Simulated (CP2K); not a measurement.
## Core excitations of acrylonitrile

Where do the core excitations of acrylonitrile lie (C K and N K edges), and which settings decide that?

Calculated with CP2K 2026.2; linear-response TDDFT with core-valence separation, all-electron GAPW.

Report form: the programs' logs are mostly left out.

### 1. Starting point

Bond lengths: C1–C2 1.339 Å, C2–C3 1.422 Å, C3–N4 1.160 Å, C1–H5 1.087 Å, C1–H6 1.086 Å, C2–H7 1.084 Å. Angles: C1–C2–C3 122.5°, C1–C2–H7 120.4°, C3–C2–H7 117.1°, C2–C1–H5 121.8°, C2–C1–H6 120.7°, H5–C1–H6 117.4°, C2–C3–N4 179.8°.

### 2. Geometry

The start structure is a rough guess, built from the bonding pattern.

Contents of run.inp:

```
&GLOBAL
  PROJECT mol
  RUN_TYPE GEO_OPT
  PRINT_LEVEL LOW
  PREFERRED_DIAG_LIBRARY SCALAPACK
&END GLOBAL
&MOTION
  &GEO_OPT
    OPTIMIZER BFGS
    MAX_ITER 60
    MAX_FORCE 6.0E-4
    MAX_DR 6.0E-3
    RMS_DR 3.0E-3
  &END GEO_OPT
&END MOTION
&FORCE_EVAL
  &DFT
    BASIS_SET_FILE_NAME BASIS_MOLOPT_UZH
    POTENTIAL_FILE_NAME POTENTIAL_UZH
    CHARGE 0
    &MGRID
      CUTOFF 320
      REL_CUTOFF 40
    &END MGRID
    &SCF
      EPS_SCF 1.0E-6
      MAX_SCF 60
    &END SCF
    &XC
      &XC_FUNCTIONAL PBE
      &END XC_FUNCTIONAL
    &END XC
  &END DFT
  &SUBSYS
    &CELL
      ABC 12 12 12
      PERIODIC XYZ
    &END CELL
    &TOPOLOGY
      &CENTER_COORDINATES
      &END CENTER_COORDINATES
    &END TOPOLOGY
    &COORD
      C    -1.018600    0.249900   -0.015600
      C     0.103900   -0.479500   -0.037300
      C     1.396100    0.104900    0.059700
      N     2.452200    0.577200    0.138600
      H    -0.997300    1.332600    0.077900
      H    -1.991100   -0.226400   -0.091800
      H     0.054700   -1.558700   -0.131500
    &END COORD
    &KIND C
      BASIS_SET TZV2P-MOLOPT-PBE-GTH-q4
      POTENTIAL GTH-PBE-q4
    &END KIND
    &KIND N
      BASIS_SET TZV2P-MOLOPT-PBE-GTH-q5
      POTENTIAL GTH-PBE-q5
    &END KIND
    &KIND H
      BASIS_SET TZV2P-MOLOPT-PBE-GTH-q1
      POTENTIAL GTH-PBE-q1
    &END KIND
  &END SUBSYS
&END FORCE_EVAL
```

The run is started by

```bash
$ OMP_NUM_THREADS=2 cp2k.psmp -i run.inp -o run.out
```

Run time: 2.5 min. Hardware: 2 threads of Arm Neoverse V1, shared host; peak memory 0.97 GiB; 4.3 min of CPU time.

The optimisation converged. Bond lengths (Å): C1–C2 1.343, C2–C3 1.427, C3–N4 1.168, C–H 1.089 to 1.092.

### 3. C K edge, PBEh(45%), aug-cc-pVDZ

One atom of each bonding pattern is excited: C1 (bonded to C and 2 H), C2 (bonded to 2 C and H) and C3 (bonded to C and N).

Contents of run.inp:

```
&GLOBAL
  PROJECT mol
  RUN_TYPE ENERGY
  PRINT_LEVEL LOW
  PREFERRED_DIAG_LIBRARY SCALAPACK
&END GLOBAL
&FORCE_EVAL
  &DFT
    BASIS_SET_FILE_NAME EMSL_BASIS_SETS
    POTENTIAL_FILE_NAME POTENTIAL
    AUTO_BASIS RI_XAS MEDIUM
    CHARGE 0
    &MGRID
      CUTOFF 300
      REL_CUTOFF 50
      NGRIDS 5
    &END MGRID
    &QS
      METHOD GAPW
    &END QS
    &POISSON
      PERIODIC NONE
      PSOLVER WAVELET
    &END POISSON
    &SCF
      SCF_GUESS ATOMIC
      EPS_SCF 1.0E-07
      MAX_SCF 60
    &END SCF
    &XC
      &XC_FUNCTIONAL
        &HYB_GGA_XC_PBEH
          _BETA 0.45
        &END HYB_GGA_XC_PBEH
      &END XC_FUNCTIONAL
      &HF
        FRACTION 0.45
        &MEMORY
          MAX_MEMORY 3000
        &END MEMORY
      &END HF
    &END XC
    &XAS_TDP
      &DONOR_STATES
        DEFINE_EXCITED BY_INDEX
        ATOM_LIST 1 2 3
        STATE_TYPES 1s 1s 1s
        N_SEARCH 4
        LOCALIZE
      &END DONOR_STATES
      TAMM_DANCOFF T
      N_EXCITED 30
      GRID C 150 200
      &KERNEL
        RI_REGION 3
        &XC_FUNCTIONAL
          &HYB_GGA_XC_PBEH
            _BETA 0.45
          &END HYB_GGA_XC_PBEH
        &END XC_FUNCTIONAL
        &EXACT_EXCHANGE
          FRACTION 0.45
        &END EXACT_EXCHANGE
      &END KERNEL
    &END XAS_TDP
    &LOCALIZE
    &END LOCALIZE
  &END DFT
  &SUBSYS
    &CELL
      ABC 13 13 13
      PERIODIC NONE
    &END CELL
    &TOPOLOGY
      &CENTER_COORDINATES
      &END CENTER_COORDINATES
    &END TOPOLOGY
    &COORD
      C    -1.032363    0.256533   -0.015272
      C     0.099160   -0.466320   -0.037586
      C     1.401162    0.108661    0.058734
      N     2.480120    0.548195    0.137375
      H    -1.016850    1.341457    0.078024
      H    -2.001287   -0.234433   -0.090466
      H     0.070058   -1.554092   -0.130809
    &END COORD
    &KIND C
      BASIS_SET aug-cc-pVDZ
      POTENTIAL ALL
    &END KIND
    &KIND N
      BASIS_SET aug-cc-pVDZ
      POTENTIAL ALL
    &END KIND
    &KIND H
      BASIS_SET aug-cc-pVDZ
      POTENTIAL ALL
    &END KIND
  &END SUBSYS
&END FORCE_EVAL
```

Run time: 57 s. Hardware: 2 threads; peak memory 1.3 GiB.

119 basis functions. The leading line of an atom is its first one with 35 % of the strongest within 2.5 eV of its lowest line over the strength cut. The first lines with a strength over 0.0015, states within 0.01 eV together:

```csv
atom,energy (eV),states,"strength, one atom"
C1 (bonded to C and 2 H),280.46,1,0.0547
,284.83,1,0.0054
,285.44,1,0.0205
,286.11,1,0.0050
,286.43,1,0.0022
,286.64,1,0.0067
,287.29,1,0.0062
C2 (bonded to 2 C and H),281.33,1,0.0422
,284.93,1,0.0071
,286.01,1,0.0024
,286.23,1,0.0110
,286.65,1,0.0036
,286.75,1,0.0166
,287.75,1,0.0095
C3 (bonded to C and N),281.86,1,0.0310
,282.48,1,0.0557
,285.52,1,0.0310
,285.53,1,0.0042
,287.53,1,0.0052
,288.26,1,0.0017
,288.58,1,0.0026
```

On this uncorrected scale the thresholds (GW2X ionisation energy less its shift, from the run below) lie at C1 287.3, C2 287.7 and C3 287.4 eV; lines above them are discretised continuum.

Broadened with Gaussians of full width 0.5 eV, alike atoms added (oscillator strength per eV; rows of zeros left out):

```csv
E (eV),sum,C1,C2,C3
280.00,0.010,0.010,0.000,0.000
280.25,0.062,0.062,0.000,0.000
280.50,0.101,0.101,0.000,0.000
280.75,0.043,0.041,0.002,0.000
281.00,0.028,0.004,0.024,0.000
281.25,0.075,0.000,0.074,0.001
281.50,0.072,0.000,0.057,0.014
281.75,0.063,0.000,0.011,0.051
282.00,0.056,0.000,0.001,0.055
282.25,0.070,0.000,0.000,0.070
282.50,0.104,0.000,0.000,0.104
282.75,0.045,0.000,0.000,0.045
283.00,0.005,0.000,0.000,0.005
284.50,0.005,0.003,0.002,0.000
284.75,0.019,0.010,0.009,0.000
285.00,0.028,0.012,0.013,0.003
285.25,0.061,0.027,0.004,0.029
285.50,0.103,0.037,0.001,0.065
285.75,0.056,0.015,0.004,0.037
286.00,0.032,0.010,0.016,0.006
286.25,0.040,0.013,0.026,0.002
286.50,0.049,0.016,0.031,0.002
286.75,0.053,0.013,0.038,0.001
287.00,0.028,0.008,0.017,0.002
287.25,0.028,0.019,0.003,0.006
287.50,0.049,0.029,0.010,0.010
287.75,0.058,0.027,0.024,0.007
288.00,0.050,0.018,0.027,0.005
288.25,0.050,0.013,0.028,0.009
288.50,0.047,0.011,0.028,0.009
288.75,0.039,0.010,0.023,0.006
289.00,0.019,0.006,0.009,0.005
289.25,0.010,0.003,0.003,0.004
289.50,0.007,0.001,0.002,0.003
289.75,0.007,0.000,0.004,0.003
290.00,0.016,0.000,0.013,0.003
290.25,0.027,0.001,0.023,0.003
290.50,0.017,0.004,0.012,0.002
290.75,0.011,0.006,0.002,0.004
291.00,0.015,0.006,0.001,0.008
291.25,0.015,0.005,0.001,0.009
291.50,0.015,0.002,0.004,0.009
291.75,0.026,0.002,0.014,0.010
292.00,0.031,0.002,0.019,0.009
292.25,0.039,0.003,0.032,0.004
292.50,0.055,0.007,0.046,0.002
292.75,0.030,0.008,0.020,0.001
293.00,0.014,0.009,0.003,0.002
293.25,0.027,0.024,0.001,0.002
293.50,0.040,0.034,0.004,0.001
293.75,0.032,0.015,0.014,0.003
294.00,0.044,0.008,0.029,0.007
294.25,0.053,0.023,0.024,0.007
```

### 4. GW2X correction, C K edge

Changed: GW2X switched on. The orbitals of the earlier run with this functional and basis are copied in, so most of the SCF is skipped.

Changes to run.inp since step 3:

```diff
@@ -25,3 +25,3 @@
     &SCF
-      SCF_GUESS ATOMIC
+      SCF_GUESS RESTART
       EPS_SCF 1.0E-07
@@ -64,2 +64,4 @@
       &END KERNEL
+      &GW2X
+      &END GW2X
     &END XAS_TDP
```

The job ended after 20 s (2 threads; peak memory 1.3 GiB).

The closing ENERGY line (-169.777 Ha) differs from the SCF total energy (-170.651 Ha); it is printed after the GW2X step and isn't used here.

Against PBEh(45%) in aug-cc-pVDZ, the leading lines move by +6.10 eV (C1, to 286.56), +6.07 eV (C2, to 287.40) and +6.66 eV (C3, to 288.52).

```csv
atom,GW2X shift (eV),core ionisation energy (eV),leading line (eV),term value (eV)
C1,6.10,293.40,286.56,6.84
C2,6.07,293.74,287.40,6.34
C3,6.67,294.06,288.52,5.54
```

### 5. N K edge, PBEh(45%), aug-cc-pVDZ

One atom of each bonding pattern is excited: N4 (bonded to C).

Changes to run.inp since step 4:

```diff
@@ -45,4 +45,4 @@
         DEFINE_EXCITED BY_INDEX
-        ATOM_LIST 1 2 3
-        STATE_TYPES 1s 1s 1s
+        ATOM_LIST 4
+        STATE_TYPES 1s
         N_SEARCH 4
@@ -52,3 +52,3 @@
       N_EXCITED 30
-      GRID C 150 200
+      GRID N 150 200
       &KERNEL
@@ -64,4 +64,2 @@
       &END KERNEL
-      &GW2X
-      &END GW2X
     &END XAS_TDP
```

Elapsed: 12 s, on 2 threads; peak memory 1.3 GiB.

119 basis functions. The leading line of an atom is its first one with 35 % of the strongest within 2.5 eV of its lowest line over the strength cut. The first lines with a strength over 0.0015, states within 0.01 eV together:

```csv
atom,energy (eV),states,"strength, one atom"
N4 (bonded to C),395.00,1,0.0464
,395.71,1,0.0551
,400.13,1,0.0095
,401.06,1,0.0033
,401.76,1,0.0048
,402.73,2,0.0031
,403.95,1,0.0038
```

On this uncorrected scale the thresholds (GW2X ionisation energy less its shift, from the run below) lie at N4 400.9 eV; lines above them are discretised continuum.

Broadened with Gaussians of full width 0.5 eV, alike atoms added (oscillator strength per eV; rows of zeros left out):

```csv
E (eV),sum
394.50,0.006
394.75,0.044
395.00,0.088
395.25,0.053
395.50,0.069
395.75,0.102
396.00,0.040
396.25,0.004
399.25,0.001
399.50,0.001
399.75,0.004
400.00,0.016
400.25,0.016
400.50,0.004
400.75,0.003
401.00,0.007
401.25,0.006
401.50,0.006
401.75,0.012
402.00,0.010
402.25,0.005
402.50,0.006
402.75,0.007
403.00,0.004
403.25,0.002
403.50,0.004
403.75,0.012
404.00,0.021
404.25,0.011
404.50,0.007
404.75,0.009
405.00,0.011
405.25,0.016
405.50,0.010
405.75,0.002
406.75,0.002
407.00,0.008
407.25,0.014
407.50,0.008
407.75,0.001
408.25,0.002
408.50,0.007
```

### 6. GW2X correction, N K edge

Changed: GW2X switched on. The orbitals of the earlier run with this functional and basis are copied in, so most of the SCF is skipped.

Changes to run.inp since step 5:

```diff
@@ -64,2 +64,4 @@
       &END KERNEL
+      &GW2X
+      &END GW2X
     &END XAS_TDP
```

Wall time 13 s (2 threads); peak memory 1.3 GiB; 20 s of CPU time.

The closing ENERGY line (-169.777 Ha) differs from the SCF total energy (-170.651 Ha); it is printed after the GW2X step and isn't used here.

Against PBEh(45%) in aug-cc-pVDZ, the leading line moves by +5.31 eV, to 400.31 eV.

```csv
atom,GW2X shift (eV),core ionisation energy (eV),leading line (eV),term value (eV)
N4,5.31,406.19,400.31,5.88
```

### 7. Another functional, N K edge

Changed: functional from PBEh(45%) to PBEh(60%).

Changes to run.inp since step 5:

```diff
@@ -25,3 +25,3 @@
     &SCF
-      SCF_GUESS RESTART
+      SCF_GUESS ATOMIC
       EPS_SCF 1.0E-07
@@ -32,3 +32,3 @@
         &HYB_GGA_XC_PBEH
-          _BETA 0.45
+          _BETA 0.60
         &END HYB_GGA_XC_PBEH
@@ -36,3 +36,3 @@
       &HF
-        FRACTION 0.45
+        FRACTION 0.6
         &MEMORY
@@ -57,3 +57,3 @@
           &HYB_GGA_XC_PBEH
-            _BETA 0.45
+            _BETA 0.60
           &END HYB_GGA_XC_PBEH
@@ -61,3 +61,3 @@
         &EXACT_EXCHANGE
-          FRACTION 0.45
+          FRACTION 0.6
         &END EXACT_EXCHANGE
```

The job ended after 55 s (2 threads; peak memory 1.3 GiB).

Against PBEh(45%) in aug-cc-pVDZ, the leading line moves by +4.90 eV, to 399.90 eV; the strength of N4's goes from 0.0464 to 0.0561. The next line of N4 over the strength cut lies 0.47 eV higher, against 0.71.

### 8. Another basis, C K edge

Changed: basis from aug-cc-pVDZ to aug-pc-1.

Changes to run.inp since step 3:

```diff
@@ -87,3 +87,3 @@
     &KIND C
-      BASIS_SET aug-cc-pVDZ
+      BASIS_SET aug-pc-1
       POTENTIAL ALL
@@ -91,3 +91,3 @@
     &KIND N
-      BASIS_SET aug-cc-pVDZ
+      BASIS_SET aug-pc-1
       POTENTIAL ALL
@@ -95,3 +95,3 @@
     &KIND H
-      BASIS_SET aug-cc-pVDZ
+      BASIS_SET aug-pc-1
       POTENTIAL ALL
```

Run time: 56 s. Hardware: 2 threads; peak memory 1.4 GiB.

Against PBEh(45%) in aug-cc-pVDZ, the leading lines move by -0.29 eV (C1, to 280.17), -0.29 eV (C2, to 281.04) and -0.29 eV (C3, to 281.57); the strength of C1's goes from 0.0547 to 0.0574.

```csv
atom,energy (eV),states,"strength, one atom"
C1 (bonded to C and 2 H),280.17,1,0.0574
,284.57,1,0.0054
,285.18,1,0.0214
,285.82,1,0.0048
C2 (bonded to 2 C and H),281.04,1,0.0445
,284.66,1,0.0074
,285.72,1,0.0021
,285.93,1,0.0118
C3 (bonded to C and N),281.57,1,0.0329
,282.18,1,0.0586
,285.22,2,0.0367
,287.08,1,0.0042
```

### 9. Another basis, N K edge

Changed: basis from aug-cc-pVDZ to 6-31G*.

Changes to run.inp since step 5:

```diff
@@ -25,3 +25,3 @@
     &SCF
-      SCF_GUESS RESTART
+      SCF_GUESS ATOMIC
       EPS_SCF 1.0E-07
@@ -87,3 +87,3 @@
     &KIND C
-      BASIS_SET aug-cc-pVDZ
+      BASIS_SET 6-31G*
       POTENTIAL ALL
@@ -91,3 +91,3 @@
     &KIND N
-      BASIS_SET aug-cc-pVDZ
+      BASIS_SET 6-31G*
       POTENTIAL ALL
@@ -95,3 +95,3 @@
     &KIND H
-      BASIS_SET aug-cc-pVDZ
+      BASIS_SET 6-31G*
       POTENTIAL ALL
```

Run time: 32 s. Hardware: 2 threads; peak memory 1.1 GiB.

Against PBEh(45%) in aug-cc-pVDZ, the leading line moves by +0.08 eV, to 395.08 eV.

```csv
atom,energy (eV),states,"strength, one atom"
N4 (bonded to C),395.08,1,0.0460
,395.77,1,0.0544
,400.74,1,0.0102
,402.01,1,0.0116
```

### 10. Full TDDFT, C K edge

Changed: the Tamm–Dancoff approximation dropped. The orbitals of the earlier run with this functional and basis are copied in, so most of the SCF is skipped.

Changes to run.inp since step 3:

```diff
@@ -25,3 +25,3 @@
     &SCF
-      SCF_GUESS ATOMIC
+      SCF_GUESS RESTART
       EPS_SCF 1.0E-07
@@ -50,3 +50,3 @@
       &END DONOR_STATES
-      TAMM_DANCOFF T
+      TAMM_DANCOFF F
       N_EXCITED 30
```

Wall time 19 s (2 threads); peak memory 1.3 GiB; 32 s of CPU time.

Against PBEh(45%) in aug-cc-pVDZ, the leading lines stay where they were.

### 11. The C K edge level by level

```csv
level,exact exchange (%),C1 (eV),C2 (eV),C3 (eV)
PBEh(45%),45,280.46,281.33,281.86
PBEh(45%) + GW2X,45,286.56,287.40,288.52
```

Leading lines.

### 12. The N K edge level by level

```csv
level,exact exchange (%),N4 (eV)
PBEh(45%),45,395.00
PBEh(60%),60,399.90
PBEh(45%) + GW2X,45,400.31
```

Leading lines.

### 13. Summary of results

```json
{
  "C 1s ionisation energy, PBEh(45%) + GW2X": "C1 293.40, C2 293.74 and C3 294.06 eV",
  "N 1s ionisation energy, PBEh(45%) + GW2X": "N4 406.19 eV",
  "C K edge, leading lines, PBEh(45%) + GW2X": "C1 286.56 eV, C2 287.40 eV and C3 288.52 eV",
  "N K edge, leading lines, PBEh(45%) + GW2X": "N4 400.31 eV"
}
```

At PBEh(45%) + GW2X the leading lines run from C1 (bonded to C and 2 H) to C3 (bonded to C and N) over 1.96 eV. At the N K edge the leading line of N4 moves from 395.0 eV (PBEh(45%)) to 399.9 eV (PBEh(60%)); with GW2X it lies at 400.3 eV (PBEh(45%)). Not shown: BHandHLYP at the C K edge, which gave a spurious low root or one that runs against the share of exact exchange. Lines are vertical, at one geometry, with no vibrational structure. GW2X ionisation energies and lines can be off by 1 to 2 eV either way, and a good line position may hide errors that cancel. These values hold no scalar relativity, about 0.1 eV for C 1s. Rydberg lines, and the discretised continuum above threshold, depend on the basis and the box.

[Logs are printed without paths, hosts, clocks, repeated set-up lines and the standing remarks that a program may print on its own settings, such as how far it seeks lower states.]

[Hosts, paths, dates, database ids (printed as entryN), source tags and the programs' standing remarks are cut or masked in the printed files.]
